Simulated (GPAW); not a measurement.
Entries from a set of simulations; values are calculated unless marked as measured.

```
STM contrast on 1T-GeS2 monolayer
1.0
     3.44236    0.00000    0.00000
    -1.72118    2.98118    0.00000
     0.00000    0.00000   20.79420
S Ge
2 1
Direct
  0.66667 0.33333 0.43281
  0.33333 0.66667 0.56719
  0.00000 0.00000 0.50000
# method: GPAW, PAW setups; slab in vacuum (and 1 further level or step)
# program: GPAW 26.7.0
# settings of one run: mode pw, cutoff 400 eV, PBE, k mesh (9, 9), fermi-dirac smearing, smearing width 0.05 eV, nbands 200, dipole on, probe 6.8 Å, height 3.5 Å, vac 9 Å, STM (-0.5, 0.5) V
# cost: 2 runs, 2.3 min in all on 1 thread of AMD EPYC 9R14 (Zen 4), shared host (the runs of this entry)
# notes: The images are of Tersoff-Hamann type: an s-wave tip, no tip-sample forces, heights closer than in a microscope. The layer’s cell and atoms come from the relaxation; spin-orbit coupling and temperature are left out.
# work function, both faces (Fermi level placed in the gap by the smearing): 6.06 eV
# ionisation energy from the upper face (highest filled level on the mesh): 6.47 eV
# electron affinity from the upper face (lowest empty Kohn-Sham level on the mesh): 5.66 eV
# dipole along the normal: 4.6e-4 e Å, near the numerical noise
# corrugation at 0.5 V: 0.453 Å
```

[Logs are printed without paths, hosts, clocks, repeated set-up lines and the standing remarks that a program may print on its own settings, such as how far it seeks lower states.]

[Hosts, paths, dates, database ids (printed as entryN), source tags and the programs' standing remarks are cut or masked in the printed files.]
